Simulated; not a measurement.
# How settings change the result for amorphous carbon (160 atoms), part 2 of 3

Aim: see how far forces, energy and pressure of amorphous carbon (160 atoms) move when the settings change, and what each change costs. A setting counts as converged where the r.m.s. difference of forces stays under 1 % of the r.m.s. force.

Kohn-Sham DFT, PBE, PAW (set soft_2), plane waves.

The cell: 160 C. The quench rate of 500 K/ps far exceeds what a furnace or splat quench reaches. The network of bonds at the start is that of the classical potential that made the cell. Sampling is at Γ alone, for a cell whose shortest periodic width is 12 Å.

So far. Step 3 (Dispersion D4): Forces differ from the reference by 12 meV/Å r.m.s., 0.86 % of their size; the pressure by -2.0 GPa. Step 4 (Cutoff 600 eV): Forces differ from the reference by 0.71 meV/Å r.m.s., 0.051 % of their size, well within a tolerance of 1 %; the energy by -3.1 meV/atom. It took 1.7 min and 17 cycles; the reference's time can't be set against it, since the two runs asked for unlike analyses.

## 5. JTH PAW set (780 eV)

The potentials are swapped, which tests an error that a higher cutoff doesn't remove. Both sets freeze the same number of core electrons. Besides, the cutoff goes from 420 to 780 eV.

This step: Kohn-Sham DFT, PBE, PAW (jth set), plane waves.

File input.yaml:

```yaml
crystal:
  lattice:
    - [12.1119, 0.0, 0.0]
    - [0.0, 12.1119, 0.0]
    - [0.0, 0.0, 12.1119]
  atoms:
    [... the 160 atom lines of step 2 ...]
kpoints:
  mp_grid: { grid: [1, 1, 1] }
hamiltonian:
  xc: pbe
  pseudopotentials: { kind: paw, source: jth }
scf:
  occupations: { method: gaussian, width: 0.025 }
output:
  forces: true
  stress: true
  populations: intrinsic
  dos:
    method: { smearing: { sigma: 0.15 } }
    de: 0.1
    projected: { site_lists: { C: [C] } }
  eigenvalues: true
```

The run is started by

```bash
$ dft run input.yaml --threads 4 --pin off --max-ram 8192MiB --backend cpu --events-out ev --progress --plain --runs-dir out
```

Numbers of over 12 decimals in the logs are rounded to 6 here.

Output:

```text
Warning: <dir> the checks of this C dataset prove no rule for summing its radial tables, as where they were carried onto another mesh than they were made on, and Gregory's rule is taken, under which a leading mesh point left out moves its sums only by what lay on the interval it spanned. [...]
[...]
Crystal: 160 atoms, lattice volume = 1776.793 Å³
Basis set: ecut = 780 eV, 87703 PW (Γ), exchange–correlation on 320×320×320 points (8 copies of the dense FFT grid, shifted against one another)
Bands: 480, of which v1, the nominal top of the filled ones, is band 320 counted from 1 (319 counted from 0)
Symmetry: 1 space group operations
[...]
k-points: 1
[...]
SCF iter   1: F=—  HF=-40038.679624 eV  |F-HF|=—  |Δ(HF+E_count)|=         —  Δρ=9.84e-2  dr2=1.86e2  ethr=3.10e-3  ⟨swp⟩=7.0  Hψ=2994  notcnv=0  defer=92
[...]
SCF iter  17: F=—  HF=-39978.433378 eV  |F-HF|=—  |Δ(HF+E_count)|=   6.78e-8  Δρ=3.47e-6  dr2=2.82e-7  ethr=1.54e-10  ⟨swp⟩=2.0  Hψ=494  notcnv=0  defer=145
SCF iter  18: F=-39978.433378 eV  HF=-39978.433378 eV  |F-HF|=6.13e-8  |Δ(HF+E_count)|=   2.81e-8  Δρ=1.70e-6  dr2=7.62e-8  ethr=1.56e-11  ⟨swp⟩=30.0  Hψ=3848  notcnv=0
SCF 1 converged in 18 iterations: F = -39978.433378 eV  dr2 = 7.62e-8
[...]
SCF converged after 18 iterations
Free energy (F): -39978.433378 eV
[...]
Internal energy: -39978.412788 eV  (E = F + TS)
E sigma→0 (E₀):  -39978.423083 eV
Entropy (-TS):   -0.020590 eV (-0.129 meV/atom)
Fermi energy:    4.469863 eV
[...]
Σ components = -39978.433378   (vs F -39978.433378, Δ=0.00e0)
--- Forces (eV/Å), atoms counted from 1 ---
  atom   1  C      0.35466892     1.10262652    -0.33805755
  atom   2  C      2.78131823    -1.07912627     1.02157577
  atom   3  C     -0.82649981     0.97221467    -1.49704985
  atom   4  C      0.21772218     1.11784339     1.92529551
[...]
atom 160  C     -0.09417017    -0.04817801    -2.09054785
  max |Σ_I F_I| component: 9.80e-4 eV/Å
--- Stress (GPa, compression-positive) ---
      -15.602185      -2.045516       0.959118
       -2.045516     -16.328258      -0.600004
        0.959118      -0.600004     -18.491626
  P = ⅓ Tr σ = -16.8074 GPa (-168.074 kbar)
--- Band table (eV) ---
[...]
--- intrinsic populations: 160 sites ---
  site symbol       q [e]
     0      C      4.0273
     1      C      3.9570
     2      C      4.0235
[...]
159      C      3.9940
  spilling = -0.000000 (of n_electrons = 640.000000)
```

Run time: 3.8 min. Hardware: 4 threads of Arm Neoverse V1, shared host; peak memory 6.8 GiB; 15 min of CPU time.

The program notes that it cut back its work space to fit the memory limit. Further notices: radial quadrature taken.

Keys that differ from the reference: hamiltonian.pseudopotentials.kind = "paw" and hamiltonian.pseudopotentials.source = "jth".

Forces differ from the reference by 6.1 meV/Å r.m.s., 0.44 % of their size; the pressure by -0.25 GPa. It took 3.8 min and 18 cycles; the reference's time can't be set against it, since the two runs asked for unlike analyses.

## 6. Accuracy low

The program's preset is set to low. The cutoff stays at 420 eV, so this doesn't test the plane-wave basis.

This step: Kohn-Sham DFT, PBE, PAW (set soft_2), plane waves.

input.yaml: that of step 5 with these lines changed.

```diff
@@ -11,3 +11,2 @@
   xc: pbe
-  pseudopotentials: { kind: paw, source: jth }
 scf:
@@ -23 +22,2 @@
   eigenvalues: true
+accuracy: low
```

Output:

```text
[...]
Crystal: 160 atoms, lattice volume = 1776.793 Å³
Basis set: ecut = 420 eV, 34697 PW (Γ), exchange–correlation on 162×162×162 points (8 copies of the dense FFT grid, shifted against one another)
Bands: 480, of which v1, the nominal top of the filled ones, is band 320 counted from 1 (319 counted from 0)
Symmetry: 1 space group operations
[...]
k-points: 1
[...]
SCF iter   1: F=—  HF=-39977.782407 eV  |F-HF|=—  |Δ(HF+E_count)|=         —  Δρ=1.42e-2  dr2=6.02e0  ethr=1.77e-3  ⟨swp⟩=6.0  Hψ=2109  notcnv=0  defer=91
[...]
SCF iter  17: F=-39977.086255 eV  HF=-39977.086255 eV  |F-HF|=2.23e-8  |Δ(HF+E_count)|=   1.12e-8  Δρ=1.03e-6  dr2=2.98e-8  ethr=1.56e-11  ⟨swp⟩=26.0  Hψ=3019  notcnv=0
SCF 1 converged in 17 iterations: F = -39977.086255 eV  dr2 = 2.98e-8
[...]
SCF converged after 17 iterations
Free energy (F): -39977.086255 eV
[...]
Internal energy: -39977.065728 eV  (E = F + TS)
E sigma→0 (E₀):  -39977.075991 eV
Entropy (-TS):   -0.020527 eV (-0.128 meV/atom)
Fermi energy:    4.460542 eV
[...]
--- Forces (eV/Å), atoms counted from 1 ---
  atom   1  C      0.36238357     1.10037068    -0.32841004
  atom   2  C      2.77930017    -1.08143972     1.02590822
  atom   3  C     -0.82613208     0.96862358    -1.50060082
  atom   4  C      0.21453279     1.11901846     1.92682310
  atom   5  C      0.81885996     0.59371594    -1.26214149
  atom   6  C     -0.48749451    -1.82818241     0.02813384
  atom   7  C     -1.31407687    -0.59464642     1.55362592
  atom   8  C     -1.42864908    -0.31625293    -0.68837642
  atom   9  C     -1.52784482     0.68002474     1.42321788
  atom  10  C     -0.56845787    -0.77664963     1.45898200
  atom  11  C     -0.25829932    -1.08906610     1.19507934
  atom  12  C      0.37547337    -2.57837277     1.56906415
  atom  13  C     -0.82263083    -2.26409926     0.66315980
  atom  14  C     -0.25452497    -2.44383117    -4.84138595
[...]
atom 159  C     -0.95187231    -0.71111728    -2.53792059
  atom 160  C     -0.09386303    -0.05008520    -2.09551478
  max |Σ_I F_I| component: 3.75e-5 eV/Å
--- Stress (GPa, compression-positive) ---
      -15.363557      -2.038402       0.952108
       -2.038402     -16.083827      -0.589854
        0.952108      -0.589854     -18.225074
  P = ⅓ Tr σ = -16.5575 GPa (-165.575 kbar)
--- Band table (eV) ---
[...]
--- intrinsic populations: 160 sites ---
  site symbol       q [e]
     0      C      4.0276
     1      C      3.9567
     2      C      4.0236
[...]
159      C      3.9937
  spilling = 0.000000 (of n_electrons = 640.000000)
```

Elapsed: 67 s, on 4 threads; peak memory 2.4 GiB; 4.2 min of CPU time.

Forces differ from the reference by 0 meV/Å r.m.s., 0 % of their size. The change had no effect here: energy, forces and cycles are those of the reference.

## 7. Cutoff 350 eV

The basis is cut, and this run measures the price in accuracy. It goes from 420 to 350 eV.

input.yaml, the sections that differ from step 6:

```yaml
output:
  forces: true
  stress: true
  populations: true
  dos:
    method: { smearing: { sigma: 0.08 } }
    de: 0.1
    projected: { site_lists: { C: [C] } }
  eigenvalues: true
basis:
  ecutwfc: "350 eV"
# crystal, kpoints, hamiltonian, scf: as in step 6
# accuracy: removed
```

Output:

```text
Warning: basis.ecutwfc = 350 eV is below the records' recommended 420 eV, and the density's cutoff is lower with it unless basis.ecutrho_ratio is high enough to keep the records' density cutoff: compare with a run at a higher cutoff
[...]
Crystal: 160 atoms, lattice volume = 1776.793 Å³
Basis set: ecut = 350 eV, 26529 PW (Γ), exchange–correlation on 150×150×150 points (8 copies of the dense FFT grid, shifted against one another)
Bands: 480, of which v1, the nominal top of the filled ones, is band 320 counted from 1 (319 counted from 0)
Symmetry: 1 space group operations
[...]
k-points: 1
[...]
SCF iter   1: F=—  HF=-39973.553780 eV  |F-HF|=—  |Δ(HF+E_count)|=         —  Δρ=1.45e-2  dr2=6.02e0  ethr=1.77e-3  ⟨swp⟩=6.0  Hψ=2113  notcnv=0  defer=92
[...]
SCF iter  16: F=—  HF=-39972.914995 eV  |F-HF|=—  |Δ(HF+E_count)|=   1.91e-8  Δρ=2.27e-6  dr2=1.50e-7  ethr=7.05e-11  ⟨swp⟩=2.0  Hψ=497  notcnv=0  defer=145
SCF iter  17: F=-39972.914995 eV  HF=-39972.914995 eV  |F-HF|=2.39e-8  |Δ(HF+E_count)|=   1.12e-8  Δρ=1.05e-6  dr2=3.20e-8  ethr=1.56e-11  ⟨swp⟩=22.0  Hψ=2991  notcnv=0
SCF 1 converged in 17 iterations: F = -39972.914995 eV  dr2 = 3.20e-8
[...]
SCF converged after 17 iterations
Free energy (F): -39972.914995 eV
[...]
Internal energy: -39972.894507 eV  (E = F + TS)
E sigma→0 (E₀):  -39972.904751 eV
Entropy (-TS):   -0.020488 eV (-0.128 meV/atom)
Fermi energy:    4.464515 eV
[...]
Σ components = -39972.914995   (vs F -39972.914995, Δ=0.00e0)
--- Forces (eV/Å), atoms counted from 1 ---
  atom   1  C      0.36041327     1.09090581    -0.33182281
  atom   2  C      2.77582763    -1.08193750     1.02295066
  atom   3  C     -0.83623429     0.96577234    -1.49984024
  atom   4  C      0.21445736     1.11958097     1.93254326
[...]
atom 160  C     -0.08291684    -0.04574168    -2.08826026
  max |Σ_I F_I| component: 4.25e-5 eV/Å
--- Stress (GPa, compression-positive) ---
      -15.442456      -2.045007       0.946897
       -2.045008     -16.155331      -0.597555
        0.946896      -0.597555     -18.292002
  P = ⅓ Tr σ = -16.6299 GPa (-166.299 kbar)
--- Band table (eV) ---
[...]
--- Löwdin populations: 160 sites ---
  site symbol       q [e]
     0      C      3.9944
     1      C      3.9182
     2      C      3.9918
[...]
159      C      3.9562
  spilling = 0.009339 (of n_electrons = 640.000000)
```

The job ended after 53 s (4 threads; peak memory 2 GiB).

The program notes that the cutoff lies under the one recommended for these potentials.

Forces differ from the reference by 8.3 meV/Å r.m.s., 0.60 % of their size, within a tolerance of 1 %; the energy by +26 meV/atom and the pressure by -0.072 GPa.

## 8. Support functions medium

The cell is solved in localised support functions.

This step: Kohn-Sham DFT, PBE, PAW (set soft_2), localised support functions (medium).

input.yaml: that of step 7 with these lines changed.

```diff
@@ -13,2 +13,4 @@
   occupations: { method: gaussian, width: 0.025 }
+  eigensolver: { kind: { support_functions: { accuracy: medium } } }
+  max_iter: 150
 output:
@@ -22,3 +24 @@
   eigenvalues: true
-basis:
-  ecutwfc: "350 eV"
```

Output:

```text
Warning: scf.eigensolver.kind.support_functions: disabling space-group detection — the functions' gradient is summed over unrotated k-points, so no spatial operation reduces the k-mesh or symmetrises the density; time reversal is kept, so that k and −k are solved as one point where they differ and the mesh holds both, and exact exchange and, on two spinor components, a DFT+U term hold to it where the run has them: [...]
settings of this run that can trade accuracy for cost: scf.eigensolver.kind.support_functions [...]
[...]
Crystal: 160 atoms, lattice volume = 1776.793 Å³
Basis set: ecut = 420 eV, 34697 PW (Γ), exchange–correlation on 162×162×162 points (8 copies of the dense FFT grid, shifted against one another)
Bands: 384, of which v1, the nominal top of the filled ones, is band 320 counted from 1 (319 counted from 0)
Symmetry: 1 space group operations
k-points: 1
[...]
SCF iter   1: F=—  HF=-39979.154161 eV  |F-HF|=—  |Δ(HF+E_count)|=         —  Δρ=8.39e-2  dr2=1.53e2  ethr=1.00e-1
[...]
SCF iter  24: F=—  HF=-39977.643007 eV  |F-HF|=—  |Δ(HF+E_count)|=   3.31e-4  Δρ=1.18e-5  dr2=6.17e-6  ethr=8.70e-10  κ⁻¹=4.1e-3(r=7)
SCF iter  25: F=-39977.643311 eV  HF=-39977.643313 eV  |F-HF|=1.71e-6  |Δ(HF+E_count)|=   3.06e-4  Δρ=6.62e-6  dr2=2.92e-6  ethr=8.70e-10
SCF 1 converged in 25 iterations: F = -39977.654159 eV  dr2 = 2.92e-6
[...]
output.dos: on the support functions the solved levels are converged up to 1.996 eV from the Fermi level, so that the curves end at 1.460 eV, below the run's highest bands: a larger scf.n_extra_bands or scf.max_iter (beside forces or a stress its default or more) can extend them
SCF converged after 25 iterations
Stability not checked: this state was not tested for a lower state beside it, because the mixer in use, unlike msr1, does not test its closes by its own steps (another_mixer; see scf.mixing.algorithm and scf.lower_state_search)
Free energy (F): -39977.654159 eV
[...]
Internal energy: -39977.633674 eV  (E = F + TS)
E sigma→0 (E₀):  -39977.643917 eV
Entropy (-TS):   -0.020485 eV (-0.128 meV/atom)
Fermi energy:    4.460081 eV
[...]
Σ components = -39977.654159   (vs F -39977.654159, Δ=0.00e0)
--- Forces (eV/Å), atoms counted from 1 ---
  atom   1  C      0.36261366     1.10109872    -0.32872002
  atom   2  C      2.77765885    -1.08107206     1.02533443
  atom   3  C     -0.82765972     0.96776329    -1.50033041
  atom   4  C      0.21323896     1.11944875     1.92667722
[...]
atom 160  C     -0.09226719    -0.04976080    -2.09501717
  max |Σ_I F_I| component: 7.35e-3 eV/Å
--- Stress (GPa, compression-positive) ---
      -15.376008      -2.038286       0.952810
       -2.038287     -16.098653      -0.590123
        0.952807      -0.590113     -18.241300
  P = ⅓ Tr σ = -16.5720 GPa (-165.720 kbar)
--- Band table (eV) ---
[...]
--- Löwdin populations: 160 sites ---
  site symbol       q [e]
     0      C      3.9945
     1      C      3.9183
     2      C      3.9920
[...]
159      C      3.9563
  spilling = 0.009301 (of n_electrons = 640.000000)
[...]
```

Run time: 4.2 min. Hardware: 4 threads; peak memory 2.9 GiB.

The program notes that the band table was not solved further than the SCF left it and it switched symmetry off.

Keys that differ from the reference: support_functions.accuracy = "medium" and scf.max_iter = 150.

Forces differ from the reference by 0.99 meV/Å r.m.s., 0.072 % of their size, well within a tolerance of 1 %; the energy by -3.5 meV/atom. It took 4.2 min and 25 cycles; the reference's time can't be set against it, since the two runs asked for unlike analyses.

## 9. Functional PBEsol

PBEsol restores the gradient expansion of exchange for slowly varying densities and usually gives shorter bonds in solids than PBE.

This step: Kohn-Sham DFT, PBEsol, PAW (set soft_2), plane waves.

input.yaml, the sections that differ from step 8:

```yaml
hamiltonian:
  xc: pbesol
scf:
  occupations: { method: gaussian, width: 0.025 }
output:
  forces: true
  stress: true
  populations: intrinsic
  dos:
    method: { smearing: { sigma: 0.08 } }
    de: 0.1
    projected: { site_lists: { C: [C] } }
  eigenvalues: true
# crystal, kpoints: as in step 8
```

Output:

```text
[...]
Crystal: 160 atoms, lattice volume = 1776.793 Å³
Basis set: ecut = 420 eV, 34697 PW (Γ), exchange–correlation on 162×162×162 points (8 copies of the dense FFT grid, shifted against one another)
Bands: 480, of which v1, the nominal top of the filled ones, is band 320 counted from 1 (319 counted from 0)
Symmetry: 1 space group operations
[...]
k-points: 1
[...]
SCF iter   1: F=—  HF=-39295.828884 eV  |F-HF|=—  |Δ(HF+E_count)|=         —  Δρ=1.43e-2  dr2=6.04e0  ethr=1.77e-3  ⟨swp⟩=6.0  Hψ=2110  notcnv=0  defer=95
[...]
SCF iter  16: F=—  HF=-39294.959071 eV  |F-HF|=—  |Δ(HF+E_count)|=   2.61e-8  Δρ=2.13e-6  dr2=1.37e-7  ethr=6.12e-11  ⟨swp⟩=2.0  Hψ=632  notcnv=0  defer=145
SCF iter  17: F=-39294.959071 eV  HF=-39294.959071 eV  |F-HF|=2.61e-8  |Δ(HF+E_count)|=   1.22e-8  Δρ=1.06e-6  dr2=3.39e-8  ethr=1.56e-11  ⟨swp⟩=27.0  Hψ=3033  notcnv=0
SCF 1 converged in 17 iterations: F = -39294.959071 eV  dr2 = 3.39e-8
[...]
SCF converged after 17 iterations
Free energy (F): -39294.959071 eV
[...]
Internal energy: -39294.937398 eV  (E = F + TS)
E sigma→0 (E₀):  -39294.948235 eV
Entropy (-TS):   -0.021673 eV (-0.135 meV/atom)
Fermi energy:    4.380263 eV
[...]
Σ components = -39294.959071   (vs F -39294.959071, Δ=0.00e0)
--- Forces (eV/Å), atoms counted from 1 ---
  atom   1  C      0.32848930     1.04595797    -0.36097740
  atom   2  C      2.75317880    -1.04047076     0.97603961
  atom   3  C     -0.84515684     0.95259927    -1.45632841
  atom   4  C      0.22498952     1.11210001     1.89745307
[...]
atom 160  C     -0.07628178    -0.00363441    -2.08213957
  max |Σ_I F_I| component: 5.65e-5 eV/Å
--- Stress (GPa, compression-positive) ---
      -17.880834      -2.053638       0.926878
       -2.053638     -18.511345      -0.700953
        0.926877      -0.700953     -20.688070
  P = ⅓ Tr σ = -19.0267 GPa (-190.267 kbar)
--- Band table (eV) ---
[...]
--- intrinsic populations: 160 sites ---
  site symbol       q [e]
     0      C      4.0284
     1      C      3.9579
     2      C      4.0231
[...]
159      C      3.9941
  spilling = -0.000000 (of n_electrons = 640.000000)
```

The job ended after 69 s (4 threads; peak memory 2.5 GiB).

Forces differ from the reference by 41 meV/Å r.m.s., 2.9 % of their size; the pressure by -2.5 GPa.

## 10. Functional RPBE

This functional strengthens the gradient correction of exchange, which tends to weaken binding against PBE.

This step: Kohn-Sham DFT, RPBE, PAW (set soft_2), plane waves.

input.yaml: that of step 9 with these lines changed.

```diff
@@ -10,3 +10,3 @@
 hamiltonian:
-  xc: pbesol
+  xc: rpbe
 scf:
@@ -18,3 +18,3 @@
   dos:
-    method: { smearing: { sigma: 0.08 } }
+    method: { smearing: { sigma: 0.15 } }
     de: 0.1
```

Output:

```text
[...]
Crystal: 160 atoms, lattice volume = 1776.793 Å³
Basis set: ecut = 420 eV, 34697 PW (Γ), exchange–correlation on 162×162×162 points (8 copies of the dense FFT grid, shifted against one another)
Bands: 480, of which v1, the nominal top of the filled ones, is band 320 counted from 1 (319 counted from 0)
Symmetry: 1 space group operations
[...]
k-points: 1
[...]
SCF iter   1: F=—  HF=-40188.838004 eV  |F-HF|=—  |Δ(HF+E_count)|=         —  Δρ=1.45e-2  dr2=6.13e0  ethr=1.77e-3  ⟨swp⟩=6.0  Hψ=2113  notcnv=0  defer=89
[...]
SCF iter  16: F=—  HF=-40188.237593 eV  |F-HF|=—  |Δ(HF+E_count)|=   1.08e-8  Δρ=2.03e-6  dr2=1.13e-7  ethr=1.56e-11  ⟨swp⟩=24.0  Hψ=3032  notcnv=0
SCF iter  17: F=-40188.237593 eV  HF=-40188.237593 eV  |F-HF|=1.61e-8  |Δ(HF+E_count)|=   4.97e-9  Δρ=9.09e-7  dr2=2.30e-8  ethr=1.56e-11  ⟨swp⟩=3.0  Hψ=1097  notcnv=0
SCF 1 converged in 17 iterations: F = -40188.237593 eV  dr2 = 2.30e-8
[...]
SCF converged after 17 iterations
Free energy (F): -40188.237593 eV
[...]
Internal energy: -40188.218867 eV  (E = F + TS)
E sigma→0 (E₀):  -40188.228230 eV
Entropy (-TS):   -0.018725 eV (-0.117 meV/atom)
Fermi energy:    4.598936 eV
[...]
Σ components = -40188.237593   (vs F -40188.237593, Δ=0.00e0)
--- Forces (eV/Å), atoms counted from 1 ---
  atom   1  C      0.39446651     1.13757592    -0.29239961
  atom   2  C      2.79432121    -1.10691035     1.08126696
  atom   3  C     -0.81811021     0.94854107    -1.52976741
  atom   4  C      0.20163334     1.11897476     1.90581057
[...]
atom 160  C     -0.09618308    -0.08661360    -2.10847750
  max |Σ_I F_I| component: 2.30e-5 eV/Å
--- Stress (GPa, compression-positive) ---
      -12.366954      -2.016525       0.949873
       -2.016525     -13.134656      -0.490471
        0.949873      -0.490471     -15.169410
  P = ⅓ Tr σ = -13.5570 GPa (-135.570 kbar)
--- Band table (eV) ---
[...]
--- intrinsic populations: 160 sites ---
  site symbol       q [e]
     0      C      4.0270
     1      C      3.9556
     2      C      4.0237
[...]
159      C      3.9938
  spilling = 0.000000 (of n_electrons = 640.000000)
```

Wall time 69 s (4 threads); peak memory 2.5 GiB; 4.4 min of CPU time.

Forces differ from the reference by 37 meV/Å r.m.s., 2.7 % of their size; the pressure by +3.0 GPa.

(Part 2 of 3 ends here.)

[Logs are printed without paths, hosts, clocks, repeated set-up lines and the standing remarks that a program may print on its own settings, such as how far it seeks lower states.]

[Hosts, paths, dates, database ids (printed as entryN), source tags and the programs' standing remarks are cut or masked in the printed files.]
